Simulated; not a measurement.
# Quasiparticle gap of GaS/GaS (GaSe type bilayer), part 2 of 2

Wanted: the gap of GaS/GaS (GaSe type bilayer) with a many-body correction, and the time that it takes.

PBE, then G0W0 on it, plane waves, PAW. Known limits of the many-body steps: finite bands, screening cutoff and k mesh; no spin-orbit coupling in G0W0; d shells not analysed; screening cutoff under 40 eV in some runs.

So far. Step 2 (Bands along the symmetry lines): Over mesh and path the gap is 2.227 eV, from k = (0.067, 0.067, 0.000) to k = (0.500, 0.000, 0.000). The least direct gap found is 2.346 eV, at k = Γ. On the 6×6×1 mesh alone the same run gives 2.238 eV, so that mesh misses an edge of PBE: 2.238 − 2.227 = +0.011 eV. The program's warnings for this run: xc potential rough in thin density.

### 4. Spin-orbit coupling in PBE

This run has two-component orbitals with spin-orbit coupling.

This step: DFT, PBE with spin-orbit coupling, plane waves, PAW; PAW set soft_1.

Input file input.yaml:

```yaml
crystal:
  lattice:
    - [3.5909812061, 0.0, 0.0]
    - [-1.795490603, 3.109880949, 0.0]
    - [0.0, 0.0, 49.1]
  atoms:
    - { symbol: Ga, position: [0.3333333333, 0.6666666667, 0.4404064274] }
    - { symbol: Ga, position: [0.3333333333, 0.6666666667, 0.3905247651] }
    - { symbol: S, position: [0.6666666667, 0.3333333333, 0.4626274404] }
    - { symbol: S, position: [0.6666666667, 0.3333333333, 0.3682742222] }
    - { symbol: Ga, position: [0.0, 0.0, 0.6094752349] }
    - { symbol: Ga, position: [0.0, 0.0, 0.5595935726] }
    - { symbol: S, position: [0.6666666667, 0.3333333333, 0.6317257778] }
    - { symbol: S, position: [0.6666666667, 0.3333333333, 0.5373725596] }
  periodic: [true, true, false]
kpoints:
  mp_grid: { grid: [6, 6, 1] }
  band_path:
    path:
      - [0.0, 0.0, 0.0]
      - [0.5, 0.0, 0.0]
      - [0.3333333333, 0.3333333333, 0.0]
      - [0.0666666667, 0.0666666667, 0.0]
    npoints: 1
hamiltonian:
  xc: pbe
  pseudopotentials: { kind: paw_fr, paw: { folder: soft_1 } }
scf:
  occupations: { method: fixed }
  n_extra_bands: 12
magnetization:
  noncollinear: true
  spin_orbit: true
output:
  eigenvalues: true
```

Started as:

```sh
$ dft run input.yaml --threads 4 --pin off --max-ram 17510MiB --backend cpu --events-out ev --progress --plain --runs-dir out
```

Numbers of over 12 decimals in the logs are rounded to 6 here.

What it wrote:

```text
[...]
non-collinear run that drives no moment, with spin-orbit: no starting moment large enough to seed its density (crystal.atoms[].spin), no starting occupations that ask for one, no magnetisation constraint and no magnetic field, so the semilocal B_xc is pinned to zero
Crystal: 8 atoms, lattice volume = 548.325 Å³
Basis set: ecut = 420 eV, 10533 PW (Γ)
Bands: 88, of which v1, the nominal top of the filled ones, is band 76 counted from 1 (75 counted from 0)
Symmetry: 12 space group operations + 12 with time reversal
[...]
k-points: 7 of 36
Projection manifold: j_resolved (fully-relativistic pseudo-atomic orbitals)
[...]
SCF iter   1: F=—  HF=-18746.760256 eV  |F-HF|=—  |Δ(HF+E_count)|=         —  Δρ=2.46e-2  dr2=3.75e0  dr2_m=0.00e0 (ungated)  ethr=3.10e-3  |M|=0.00e0 ∫|m|=0.00e0 μB  |m|>n=0.0e0 m-floor=0.0e0 τ_xc=0.0e0  β_m=0.30  ⟨swp⟩=6.9  Hψ=1667  notcnv=0  defer=50
[...]
spin=Noncollinear: Resta preconditioning applied to the charge; magnetization (m_x, m_y, m_z) channels mix plain (no charge-response kernel on spin).
SCF iter   2: F=—  HF=-18746.030663 eV  |F-HF|=—  |Δ(HF+E_count)|=   7.30e-1  Δρ=1.62e-2  dr2=1.13e0  dr2_m=0.00e0 (ungated)  ethr=3.10e-3  |M|=0.00e0 ∫|m|=0.00e0 μB  |m|>n=0.0e0 m-floor=0.0e0 τ_xc=0.0e0  β_m=0.46  ⟨swp⟩=2.9  Hψ=507  notcnv=0  defer=46
[...]
SCF iter  10: F=-18745.889099 eV  HF=-18745.889099 eV  |F-HF|=3.22e-8  |Δ(HF+E_count)|=   3.16e-7  Δρ=2.34e-6  dr2=6.66e-8  dr2_m=0.00e0 (ungated)  ethr=1.32e-10  |M|=0.00e0 ∫|m|=0.00e0 μB  |m|>n=0.0e0 m-floor=0.0e0 τ_xc=0.0e0  ⟨swp⟩=22.1  Hψ=2208  notcnv=0
SCF 1 converged in 10 iterations: F = -18745.889099 eV  dr2 = 6.66e-8
[...]
SCF converged after 10 iterations
Magnetization: |M| = 0.0000 μB,  M = (+0.0000, +0.0000, +0.0000) μB
Absolute magnetization: 0.0000 μB (∫|m|)
  site 0: m = (+0.0000, +0.0000, +0.0000) μB, |m| = 0.0000 μB  (R = 0.97 Å)
  site 1: m = (+0.0000, +0.0000, +0.0000) μB, |m| = 0.0000 μB  (R = 0.97 Å)
  site 2: m = (+0.0000, +0.0000, +0.0000) μB, |m| = 0.0000 μB  (R = 0.97 Å)
  site 3: m = (+0.0000, +0.0000, +0.0000) μB, |m| = 0.0000 μB  (R = 0.97 Å)
  site 4: m = (+0.0000, +0.0000, +0.0000) μB, |m| = 0.0000 μB  (R = 0.97 Å)
  site 5: m = (+0.0000, +0.0000, +0.0000) μB, |m| = 0.0000 μB  (R = 0.97 Å)
  site 6: m = (+0.0000, +0.0000, +0.0000) μB, |m| = 0.0000 μB  (R = 0.97 Å)
  site 7: m = (+0.0000, +0.0000, +0.0000) μB, |m| = 0.0000 μB  (R = 0.97 Å)
Free energy (F): -18745.889099 eV
[...]
Internal energy: -18745.889099 eV  (E = F + TS)
E sigma→0 (E₀):  -18745.889099 eV
Fermi energy:    -6.050001 eV
[...]
--- Band table (eV; the first three rows and the last of 7) ---
  k-point 0: bands = [... 72 lower, -6.6070, -6.6070, -6.0997, -6.0997, -3.7561, -3.7561, -3.5076, -3.5076, ... 8 higher]
  k-point 1: bands = [... 72 lower, -6.4545, -6.4545, -6.0500, -6.0500, -2.7797, -2.7797, -2.6329, -2.6329, ... 8 higher]
  k-point 2: bands = [... 72 lower, -6.8026, -6.8026, -6.5828, -6.5828, -3.5806, -3.5806, -3.4277, -3.4277, ... 8 higher]
  k-point 6: bands = [... 72 lower, -7.6218, -7.6218, -7.6161, -7.6161, -3.5441, -3.5441, -3.5238, -3.5238, ... 8 higher]
```

Elapsed: 76 s, on 4 threads of Arm Neoverse N1, shared host; peak memory 2.9 GiB.

Numbers from this step:

| Item | Value |
| --- | --- |
| gap | 2.226 eV |
| valence top at | k = (0.067, 0.067, 0.000) |
| conduction bottom at | M |
| least direct gap | 2.344 eV |
| cell height | 49.10 Å |
| thickness between outer atoms | 12.94 Å |
| ionisation potential (top face) | 6.038 eV |
| electron affinity (top face) | 3.813 eV |

Over mesh and listed points the gap is 2.226 eV, from k = (0.067, 0.067, 0.000) to k = (0.500, 0.000, 0.000). The least direct gap found is 2.344 eV, at k = Γ. On the 6×6×1 mesh alone the same run gives 2.237 eV, so that mesh misses an edge of PBE+SOC: 2.237 − 2.226 = +0.011 eV. PBE+SOC against PBE: 2.226 − 2.227 = −0.001 eV, with the same mesh, set of files (read in its fully relativistic form for the spin-orbit run) and cutoff, and both edges at the same k points. The spin-orbit run sees mesh and listed points alone, so its gap is an upper bound: the coupling can move an edge off these points, and the change over the zone, its sign included where it is small, is not known.

### 5. The runs together

Each gap is the least one over the points named; times are wall times on shared hosts, not benchmarks. A G0W0 time includes the run's own self-consistent start. Runs with listed points see these and the mesh alone, so an edge that moves elsewhere is missed. Rows marked * are further runs, not shown as steps, whose inputs differ from the G0W0 step on the same start in the columns given; solver thresholds can differ too. Symmetry makes (0.500, 0.000, 0.000) and (0.000, -0.500, 0.000) one point.

```csv
level,mesh,"files, cutoff","bands summed, screening",points,gap (eV),valence top,conduction bottom,least direct gap (eV),time
PBE,6×6×1,"soft_1 PAW, 420 eV",-,mesh and path,2.227,"(0.067, 0.067, 0.000)","(0.500, 0.000, 0.000)",2.346,18 s
PBE+SOC,6×6×1,"soft_1 PAW, 420 eV",-,mesh and listed points,2.226,"(0.067, 0.067, 0.000)","(0.500, 0.000, 0.000)",2.344,76 s
G0W0@PBE*,6×6×1,"soft_1 PAW, 420 eV","242, 30 eV",all 7 irreducible mesh points,3.155,"(0.000, 0.167, 0.000)","(0.000, -0.500, 0.000)",3.700,3.3 min
G0W0@PBE,6×6×1,"soft_1 PAW, 420 eV","545, 55 eV",all 7 irreducible mesh points,3.253,"(0.000, 0.167, 0.000)","(0.000, -0.500, 0.000)",3.723,12 min
```

### 6. Results

```yaml
pbe_gap_over_mesh_and_path: 2.227 eV, from k = (0.067, 0.067, 0.000) to k = (0.500, 0.000, 0.000)
g0w0_pbe_gap_over_all_7_irreducible_mesh_points: 3.253 eV, from k = (0.000, 0.167, 0.000) to k = (0.000, -0.500, 0.000)
pbe_soc_gap_over_mesh_and_listed_points: 2.226 eV
gw_settings: 6×6×1 mesh, 507 empty bands, screening to 55 eV, PAW set soft_1 files
known_limits: finite bands, screening cutoff and k mesh; no spin-orbit coupling in G0W0; d shells not analysed; screening cutoff under 40 eV in some runs
```

Over all 7 irreducible mesh points the G0W0 gap is 3.253 eV, from k = (0.000, 0.167, 0.000) to k = (0.000, -0.500, 0.000). The PBE gap of this run on the mesh is 2.238 eV. The two states that bound the G0W0 gap lie that far apart at the start, so the correction of the gap is 3.253 − 2.238 = +1.015 eV. The valence state moves by −6.563 − (−6.051) = −0.512 eV and the conduction state by −3.309 − (−3.813) = +0.504 eV, on the run's own scale; with 242 bands the edge states move by −0.232 and +0.686 eV, so the split between the edges depends on the bands and cutoff. Over mesh and path, PBE puts the valence top at k = (0.067, 0.067, 0.000), where no G0W0 correction was computed. The G0W0 gap over the whole zone is therefore not known from this run; at its settings it can only be equal to or under the 3.253 eV found, and no correction is carried over from another point. For the start itself the gap is 2.227 eV over mesh and path and 2.238 eV on the mesh of the G0W0 run. From 242 bands and 30 eV to 545 bands and 55 eV the gap moves by 3.253 − 3.155 = +0.098 eV; bands and screening cutoff rise together, so their parts are not told apart. Two runs can't test a law of convergence, so the limit is not known. PBE+SOC against PBE: 2.226 − 2.227 = −0.001 eV, with the same mesh, set of files (read in its fully relativistic form for the spin-orbit run) and cutoff, and both edges at the same k points. The spin-orbit run sees mesh and listed points alone, so its gap is an upper bound: the coupling can move an edge off these points, and the change over the zone, its sign included where it is small, is not known. What spin-orbit coupling does to the G0W0 levels was not computed, so no sum with the G0W0 gap is formed. The G0W0 runs are scalar-relativistic. One-shot GW is known to converge slowly in bands for compounds with shallow d shells. The cell holds Ga; the filling of the d shell and its place against the gap were not analysed here. No pair of G0W0 runs that differ in the mesh alone is shown (6×6×1 is a supercell whose nearest images lie 22 Å apart), so the error from the mesh is not known here. G0W0 is shown with one set of atomic data (soft_1 PAW), so the error from the files is not known here. A screening cutoff under 40 eV is crude: G0W0@PBE with 242 bands at 30 eV.

[Paths, hosts, dates, memory and timing lines, banners, echoed tables and standing remarks are left out of the program output.]

[Logs are printed without paths, hosts, clocks, repeated set-up lines and the standing remarks that a program may print on its own settings, such as how far it seeks lower states.]

[Runs of the session that timed out or met a known fault of the program may be left out.]

[Cells called generated may have been cut or substituted from an entry of the Crystallography Open Database or the Materials Project.]

[Hosts, paths, dates, database ids (printed as entryN), source tags and the programs' standing remarks are cut or masked in the printed files.]
